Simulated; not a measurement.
# A GaN/AlN heterostructure: alignment and tunnelling, part 3 of 6

Is the second crystal in GaN/AlN a barrier for electrons, for holes, or both? The lead is GaN zinc blende(001) and the layer set into it AlN zinc blende(001), on a common net of side 3.164 Å (-1.7 % and +1.7 % against typed lattice constants near PBE's). Layer spacings come from each crystal relaxed along the normal on that net, and the joins take bond lengths estimated from both crystals. The first steps treat the bulk crystals alone. r2SCAN has lattice constants of its own, so the true strain differs. A measured valence offset exists (0.60 eV, GaN higher) and is compared at the end.

r2SCAN DFT, plane waves, PAW files (the session's first sound run).

So far, slowest decay in the lead, at its filling level (Å⁻¹): step 6 (T(E) of the stack, stack GaN 16 / AlN 2, barrier thickness …) 0.161.

## Step 7: Transmission through the layer, stack GaN 16 / AlN 4, barrier thickness 4.28 Å

Level of this step: r2SCAN DFT, plane waves, PAW files; ballistic transmission by layer matching, the first crystal as both leads.

System of this step: GaN (16) / AlN (4). The cell holds 20 atoms: 10 N, 8 Ga and 2 Al. Cell: a = 3.164 Å, b = 3.164 Å, c = 22.343 Å, α = 90.0°, β = 90.0°, γ = 90.0°. Regions: 0: GaN, 16 atoms (8 N and 8 Ga); 1: AlN, 4 atoms (2 N and 2 Al). The structure's axis is c.

A thicker layer on the same net, with the same lead.

input.yaml reads:

```yaml
crystal:
  lattice:
    - [3.164, 0.0, 0.0]
    - [0.0, 3.164, 0.0]
    - [0.0, 0.0, 22.3431669009]
  atoms:
    - { symbol: "N", position: [0.5, 0.0, 0.0] }
    - { symbol: Ga, position: [0.5, 0.5, 0.0506025311] }
    - { symbol: "N", position: [0.0, 0.5, 0.1012050623] }
    - { symbol: Ga, position: [0.0, 0.0, 0.1518075934] }
    - { symbol: "N", position: [0.5, 0.0, 0.2024101246] }
    - { symbol: Ga, position: [0.5, 0.5, 0.2530126557] }
    - { symbol: "N", position: [0.0, 0.5, 0.3036151868] }
    - { symbol: Ga, position: [0.0, 0.0, 0.354217718] }
    - { symbol: "N", position: [0.5, 0.0, 0.4048202491] }
    - { symbol: Ga, position: [0.5, 0.5, 0.4554227803] }
    - { symbol: "N", position: [0.0, 0.5, 0.5060253114] }
    - { symbol: Ga, position: [0.0, 0.0, 0.5566278425] }
    - { symbol: "N", position: [0.5, 0.0, 0.6072303737] }
    - { symbol: Ga, position: [0.5, 0.5, 0.6578329048] }
    - { symbol: "N", position: [0.0, 0.5, 0.708435436] }
    - { symbol: Ga, position: [0.0, 0.0, 0.7590379671] }
    - { symbol: "N", position: [0.5, 0.0, 0.8085378053] }
    - { symbol: Al, position: [0.5, 0.5, 0.8561203698] }
    - { symbol: "N", position: [0.0, 0.5, 0.9037029344] }
    - { symbol: Al, position: [0.0, 0.0, 0.951285499] }
kpoints:
  mp_grid: { grid: [8, 8, 1] }
scf:
  occupations: { method: fixed }
  max_iter: 120
hamiltonian:
  xc: r2scan
output:
  eigenvalues: true
  transmission:
    leads: [[7, 9]]
    kpoints: [[0.0, 0.0]]
    e_range: [-1.5, 4.2]
    de: 0.07
  write_potential: true
  write_density: true
  volumetric_format: npy
  elf: true
```

Run with:

```console
> dft run input.yaml --threads 4 --pin off --max-ram 16384MiB --backend cpu --events-out ev --progress --plain --runs-dir out
```

Numbers of over 12 decimals in the logs are rounded to 6 here.

Output:

```text
[...]
Crystal: 20 atoms, lattice volume = 223.675 Å³
Basis set: ecut = 500 eV, 5661 PW (Γ), exchange–correlation on 96×96×720 points (64 copies of the dense FFT grid, shifted against one another)
Bands: 100, of which v1, the nominal top of the filled ones, is band 80 counted from 1 (79 counted from 0)
Symmetry: 4 space group operations
[...]
k-points: 25 of 64
[...]
SCF iter   1: F=—  HF=-35267.413599 eV  |F-HF|=—  |Δ(HF+E_count)|=         —  Δρ=1.15e-2  dr2=1.54e-1  dr2_τ=1.07e0  ethr=1.77e-3  ⟨swp⟩=4.7  Hψ=8678  notcnv=0  defer=431
[...]
SCF iter   8: F=-35267.801264 eV  HF=-35267.801264 eV  |F-HF|=3.69e-8  |Δ(HF+E_count)|=   7.90e-8  Δρ=5.95e-6  dr2=7.99e-8  dr2_τ=5.75e-9  ethr=6.25e-11  ⟨swp⟩=14.0  Hψ=11588  notcnv=0
SCF 1 converged in 8 iterations: F = -35267.801264 eV  dr2 = 7.99e-8
[...]
transmission: 4 of 31 steps passed
transmission: 12 of 31 steps passed
[...]
transmission: 31 of 31 steps passed
SCF converged after 8 iterations
Free energy (F): -35267.801264 eV
[...]
Internal energy: -35267.801264 eV  (E = F + TS)
E sigma→0 (E₀):  -35267.801264 eV
Fermi energy:    9.097681 eV
[...]
--- Band table (eV; the first three rows and the last of 25) ---
  k-point 0: bands = [... 76 lower, 8.8286, 9.0009, 9.0958, 9.0977, 11.5451, 12.5156, 12.6697, 12.8330, ... 16 higher]
  k-point 1: bands = [... 76 lower, 8.8062, 8.8068, 8.8870, 9.0559, 12.3711, 12.9332, 13.2326, 13.2617, ... 16 higher]
  k-point 2: bands = [... 76 lower, 8.4825, 8.4975, 8.7265, 8.9110, 13.6374, 13.7342, 13.9978, 14.3363, ... 16 higher]
  k-point 24: bands = [... 76 lower, 6.3454, 6.3484, 6.3506, 6.3683, 12.6388, 12.7375, 13.4675, 13.6093, ... 16 higher]
--- Transmission ---
  basis      : 101 plane waves across, 31 finite elements along
  points     : 1, as listed
[...]
channels       : 0.000000e0 a spin
[...]
slowest decay  : 0.1600 /Å at (0.0000, 0.0000)
  junction   : crystal 0 to crystal 0, 10.12 to 30.20 Å
    transmission   : 0.000000e0 a spin
[...]
```

Elapsed: 32 s, on 4 threads of Arm Neoverse V2, shared host; peak memory 1.4 GiB; 2.1 min of CPU time.

Numbers from this step:

```
free energy                      : -35267.8013 eV
Fermi energy                     : 9.098 eV
gap on the k-mesh                : 2.447 eV
potential step in the lower lead : 1.5 meV
```

One spin. Transmission, mean over the listed wavevectors against energy, zero at the highest filled level on the SCF mesh:

energy (eV), transmission, mean over the listed wavevectors and a bar:
```
    -1.50       1.88 ##############################
    -1.29       1.53 ########################
    -1.08       1.24 ####################
    -0.94       1.09 #################
    -0.73       0.90 ##############
    -0.52       0.75 ############
    -0.31       0.61 ##########
    -0.10       0.38 ######
    -0.03       0.24 ####
     0.04       0.01 
     0.25       0.00 
     0.46       0.00 
     0.67       0.00 
     0.88       0.00 
     1.02       0.00 
     1.23       0.00 
     1.44       0.00 
     1.65       0.00 
     1.79       0.00 
     2.00       0.00 
     2.21       0.00 
     2.42       0.21 ###
     2.63       0.36 ######
     2.77       0.43 #######
     2.98       0.51 ########
     3.19       0.58 #########
     3.40       0.63 ##########
     3.61       0.67 ###########
     3.75       0.70 ###########
     3.96       1.07 #################
     4.17       1.50 ########################
```

Electrostatic potential energy in the ca plane at fractional y = 0.000, with atoms of N and Ga and Al within 0.2 Å of it. With pseudopotentials it is smooth inside the atoms' cores, unlike the true potential.

Ten even steps from '0' (-41 eV) to '9' (14 eV), each cell a mean:
```
99999986555589999997555579999998655568999999
99999998656789999998755689999999865678999999
36999999888634899999988743699999988862489999
02899999998200599999999500289999999820069999
04899999998301799999999610499999999830179999
78999998777767999999877777899999877776899999
99999997555689999998655579999999755568999999
89999986555589999997555569999998655558999999
```
Columns run along c (16.0 Å, from fractional 0.00 to 0.72 of the cell; values clipped at the 3rd and 97th percentile), rows up along a (3.2 Å). Atoms in or near the plane, at fractional coordinates: N at (0.00, 0.50), Ga at (0.15, 0.00), N at (0.20, 0.50), Ga at (0.35, 0.00), N at (0.40, 0.50), Ga at (0.56, 0.00), N at (0.61, 0.50).

Valence density in the ca plane at fractional y = 0.000, with atoms of N and Ga and Al within 0.2 Å of it. It is the smooth field of the valence electrons, not physical close to the nuclei.

Ten steps, logarithmic in the rise over the least value, from '0' (0 e/Å³) to '9' (36 e/Å³), each cell a mean:
```
00148831000000137851000000026862100000000000
00012322110000012322210000012322210000000012
00001134421000000123431000000123432000000124
00000135542000000134542100000124543100000134
00000134431000000124442000000124442100000134
00001223210000001123321000001122321000000123
00125521100000024531100000014542100000000011
00159941000000138962000000027983100000000000
```
Columns run along c (16.0 Å, from fractional 0.28 to 1.00 of the cell), rows up along a (3.2 Å). Atoms in or near the plane, at fractional coordinates: Ga at (0.35, 0.00), N at (0.40, 0.50), Ga at (0.56, 0.00), N at (0.61, 0.50), Ga at (0.76, 0.00), N at (0.81, 0.50), Al at (0.95, 0.00).

ELF in the ca plane at fractional y = 0.000, with atoms of N and Ga and Al within 0.2 Å of it. It is the smooth field of the valence electrons, not physical close to the nuclei.

Ten even steps from '0' (0.02) to '9' (0.82), each cell a mean:
```
42000012000222100011100122100001200022210001
97410011212587520001222478630001121258751000
89730001137998851000125998973000113799885100
17851000159824972000037942895100015971597200
58841000148957962000127975884100014895796200
98620001224899730001123699851000122489973000
75200012101355200011210245410001210135520001
20000011010111000011101021000001101011100001
```
Columns run along c (16.0 Å, from fractional 0.00 to 0.72 of the cell), rows up along a (3.2 Å). Atoms in or near the plane, at fractional coordinates: N at (0.00, 0.50), Ga at (0.15, 0.00), N at (0.20, 0.50), Ga at (0.35, 0.00), N at (0.40, 0.50), Ga at (0.56, 0.00), N at (0.61, 0.50).

At the listed wavevectors the lead's channels close after +0.04 eV and open again at +2.28 eV (grid energies). At +2.48 eV, 0.2 eV over the upper of these grid energies, the mean transmission is 0.26, and at -0.16 eV it is 0.46. In the worse lead the potential repeats within 1.5 meV, which the program lets pass.

## Step 8: Transmission through the layer, stack GaN 16 / AlN 8, barrier thickness 8.53 Å

System of this step: GaN (16) / AlN (8). The cell holds 24 atoms: 12 N, 8 Ga and 4 Al. Cell: a = 3.164 Å, b = 3.164 Å, c = 26.596 Å, α = 90.0°, β = 90.0°, γ = 90.0°. Regions: 0: GaN, 16 atoms (8 N and 8 Ga); 1: AlN, 8 atoms (4 N and 4 Al). The structure's axis is c.

A thicker layer on the same net, with the same lead.

input.yaml reads:

```yaml
crystal:
  lattice:
    - [3.164, 0.0, 0.0]
    - [0.0, 3.164, 0.0]
    - [0.0, 0.0, 26.595747628]
  atoms:
    - { symbol: "N", position: [0.5, 0.0, 0.0] }
    - { symbol: Ga, position: [0.5, 0.5, 0.0425113373] }
    - { symbol: "N", position: [0.0, 0.5, 0.0850226747] }
    - { symbol: Ga, position: [0.0, 0.0, 0.127534012] }
    - { symbol: "N", position: [0.5, 0.0, 0.1700453493] }
    - { symbol: Ga, position: [0.5, 0.5, 0.2125566866] }
    - { symbol: "N", position: [0.0, 0.5, 0.255068024] }
    - { symbol: Ga, position: [0.0, 0.0, 0.2975793613] }
    - { symbol: "N", position: [0.5, 0.0, 0.3400906986] }
    - { symbol: Ga, position: [0.5, 0.5, 0.3826020359] }
    - { symbol: "N", position: [0.0, 0.5, 0.4251133733] }
    - { symbol: Ga, position: [0.0, 0.0, 0.4676247106] }
    - { symbol: "N", position: [0.5, 0.0, 0.5101360479] }
    - { symbol: Ga, position: [0.5, 0.5, 0.5526473852] }
    - { symbol: "N", position: [0.0, 0.5, 0.5951587226] }
    - { symbol: Ga, position: [0.0, 0.0, 0.6376700599] }
    - { symbol: "N", position: [0.5, 0.0, 0.6792550216] }
    - { symbol: Al, position: [0.5, 0.5, 0.719229276] }
    - { symbol: "N", position: [0.0, 0.5, 0.7592035304] }
    - { symbol: Al, position: [0.0, 0.0, 0.7991777848] }
    - { symbol: "N", position: [0.5, 0.0, 0.8391520392] }
    - { symbol: Al, position: [0.5, 0.5, 0.8791262936] }
    - { symbol: "N", position: [0.0, 0.5, 0.919100548] }
    - { symbol: Al, position: [0.0, 0.0, 0.9590748024] }
kpoints:
  mp_grid: { grid: [8, 8, 1] }
scf:
  occupations: { method: fixed }
  max_iter: 120
hamiltonian:
  xc: r2scan
output:
  eigenvalues: true
  transmission:
    leads: [[7, 9]]
    kpoints: [[0.0, 0.0]]
    e_range: [-1.5, 4.2]
    de: 0.07
  write_potential: true
  write_density: true
  volumetric_format: npy
```

Output:

```text
[...]
Crystal: 24 atoms, lattice volume = 266.247 Å³
Basis set: ecut = 500 eV, 6717 PW (Γ), exchange–correlation on 96×96×800 points (64 copies of the dense FFT grid, shifted against one another)
Bands: 112, of which v1, the nominal top of the filled ones, is band 88 counted from 1 (87 counted from 0)
Symmetry: 4 space group operations
[...]
k-points: 25 of 64
[...]
k-point 24: bands = [... 84 lower, 6.1164, 6.1204, 6.1207, 6.1422, 12.1961, 12.3009, 13.0269, 13.0495, ... 20 higher]
--- Transmission ---
  basis      : 101 plane waves across, 37 finite elements along
  points     : 1, as listed
[...]
channels       : 0.000000e0 a spin
[...]
slowest decay  : 0.1601 /Å at (0.0000, 0.0000)
  junction   : crystal 0 to crystal 0, 10.12 to 34.46 Å
    transmission   : 0.000000e0 a spin
[...]
[key lines of the parts left out:]
SCF converged after 8 iterations
Free energy (F): -37124.634082 eV
Fermi energy:    8.830298 eV
```

Elapsed: 43 s, on 4 threads; peak memory 1.7 GiB; 2.8 min of CPU time.

At the listed wavevectors the lead's channels close after +0.04 eV and open again at +2.28 eV (grid energies). At +2.48 eV, 0.2 eV over the upper of these grid energies, the mean transmission is 0.030, and at -0.16 eV it is 0.076. In the worse lead the potential repeats within 1.3 meV, which the program lets pass.

## Step 9: Transmission through the layer, stack GaN 16 / AlN 10, barrier thickness 10.66 Å

System of this step: GaN (16) / AlN (10). The cell holds 26 atoms: 13 N, 8 Ga and 5 Al. Cell: a = 3.164 Å, b = 3.164 Å, c = 28.809 Å, α = 86.9°, β = 86.9°, γ = 90.0°. Regions: 0: GaN, 16 atoms (8 N and 8 Ga); 1: AlN, 10 atoms (5 N and 5 Al). The structure's axis is c.

A thicker layer on the same net, with the same lead.

input.yaml reads:

```yaml
crystal:
  lattice:
    - [3.164, 0.0, 0.0]
    - [0.0, 3.164, 0.0]
    - [1.582, 1.582, 28.7220379916]
  atoms:
    - { symbol: "N", position: [0.5, 0.0, 0.0] }
    - { symbol: Ga, position: [0.4803178869, 0.4803178869, 0.0393642261] }
    - { symbol: "N", position: [-0.0393642261, 0.4606357739, 0.0787284523] }
    - { symbol: Ga, position: [-0.0590463392, -0.0590463392, 0.1180926784] }
    - { symbol: "N", position: [0.4212715477, -0.0787284523, 0.1574569046] }
    - { symbol: Ga, position: [0.4015894346, 0.4015894346, 0.1968211307] }
    - { symbol: "N", position: [-0.1180926784, 0.3819073216, 0.2361853569] }
    - { symbol: Ga, position: [-0.1377747915, -0.1377747915, 0.275549583] }
    - { symbol: "N", position: [0.3425430954, -0.1574569046, 0.3149138092] }
    - { symbol: Ga, position: [0.3228609823, 0.3228609823, 0.3542780353] }
    - { symbol: "N", position: [-0.1968211307, 0.3031788693, 0.3936422615] }
    - { symbol: Ga, position: [-0.2165032438, -0.2165032438, 0.4330064876] }
    - { symbol: "N", position: [0.2638146431, -0.2361853569, 0.4723707138] }
    - { symbol: Ga, position: [0.2441325301, 0.2441325301, 0.5117349399] }
    - { symbol: "N", position: [-0.275549583, 0.224450417, 0.551099166] }
    - { symbol: Ga, position: [-0.2952316961, -0.2952316961, 0.5904633922] }
    - { symbol: "N", position: [0.1855150889, -0.3144849111, 0.6289698222] }
    - { symbol: Al, position: [0.1670076073, 0.1670076073, 0.6659847855] }
    - { symbol: "N", position: [-0.3514998744, 0.1485001256, 0.7029997488] }
    - { symbol: Al, position: [-0.370007356, -0.370007356, 0.7400147121] }
    - { symbol: "N", position: [0.1114851623, -0.3885148377, 0.7770296753] }
    - { symbol: Al, position: [0.0929776807, 0.0929776807, 0.8140446386] }
    - { symbol: "N", position: [-0.425529801, 0.074470199, 0.8510596019] }
    - { symbol: Al, position: [-0.4440372826, -0.4440372826, 0.8880745652] }
    - { symbol: "N", position: [0.0374552358, -0.4625447642, 0.9250895285] }
    - { symbol: Al, position: [0.0189477541, 0.0189477541, 0.9621044918] }
kpoints:
  mp_grid: { grid: [8, 8, 1] }
scf:
  occupations: { method: fixed }
  max_iter: 120
hamiltonian:
  xc: r2scan
output:
  eigenvalues: true
  transmission:
    leads: [[7, 9]]
    kpoints: [[0.0, 0.0]]
    e_range: [-1.5, 4.2]
    de: 0.07
  write_potential: true
  write_density: true
  volumetric_format: npy
```

Output:

```text
[...]
Crystal: 26 atoms, lattice volume = 287.533 Å³
Basis set: ecut = 500 eV, 7281 PW (Γ), exchange–correlation on 96×96×864 points (64 copies of the dense FFT grid, shifted against one another)
Bands: 118, of which v1, the nominal top of the filled ones, is band 92 counted from 1 (91 counted from 0)
Symmetry: 1 space group operations
k-points: 34 of 64 (time reversal used)
[...]
--- Transmission ---
  basis      : 101 plane waves across, 40 finite elements along
  points     : 1, as listed
[...]
crystal 0  : N1Ga1, at the sites [7, 9], period 2.2612 Å, over 18.09 Å; its Hamiltonian steps by up to 1.3 meV
[...]
channels       : 0.000000e0 a spin
[...]
slowest decay  : 0.1601 /Å at (0.0000, 0.0000)
  junction   : crystal 0 to crystal 0, 10.23 to 36.69 Å
    transmission   : 0.000000e0 a spin
[...]
[key lines of the parts left out:]
SCF converged after 8 iterations
Free energy (F): -38053.050410 eV
Fermi energy:    8.728027 eV
```

The job ended after 70 s (4 threads; peak memory 2.1 GiB; 4.6 min of CPU time).

One spin. Table of transmission, mean over the listed wavevectors by energy, zero at the highest filled level on the SCF mesh:

```
energy (eV)  transmission, mean over the listed wavevectors
      -1.50                                            2.16
      -1.36                                            2.19
      -1.29                                            2.51
      -1.22                                            2.35
      -1.01                                           0.410
      -0.87                                           0.229
      -0.73                                           0.151
      -0.59                                           0.105
      -0.45                                          0.0746
      -0.24                                          0.0420
      -0.10                                          0.0223
      -0.03                                          0.0115
       0.04                                          1.2e-5
       0.18                                               0
       0.32                                               0
       0.46                                               0
       0.67                                               0
       0.81                                               0
       0.95                                               0
       1.09                                               0
       1.23                                               0
       1.44                                               0
       1.58                                               0
       1.72                                               0
       1.86                                               0
       2.00                                               0
       2.21                                               0
       2.35                                         0.00354
       2.49                                         0.00997
       2.63                                          0.0172
       2.77                                          0.0257
       2.91                                          0.0356
       3.12                                          0.0321
       3.26                                           0.113
       3.40                                           0.138
       3.54                                           0.186
       3.68                                           0.256
       3.89                                           0.422
       4.03                                            1.11
       4.17                                            1.43
```

At the listed wavevectors the lead's channels close after +0.04 eV and open again at +2.28 eV (grid energies). At +2.48 eV, 0.2 eV over the upper of these grid energies, the mean transmission is 0.0095, and at -0.16 eV it is 0.031. In the worse lead the potential repeats within 1.3 meV, which the program lets pass.

(Continued in part 4 of 6.)

[Logs are printed without paths, hosts, clocks, repeated set-up lines and the standing remarks that a program may print on its own settings, such as how far it seeks lower states.]

[Hosts, paths, dates, database ids (printed as entryN), source tags and the programs' standing remarks are cut or masked in the printed files.]
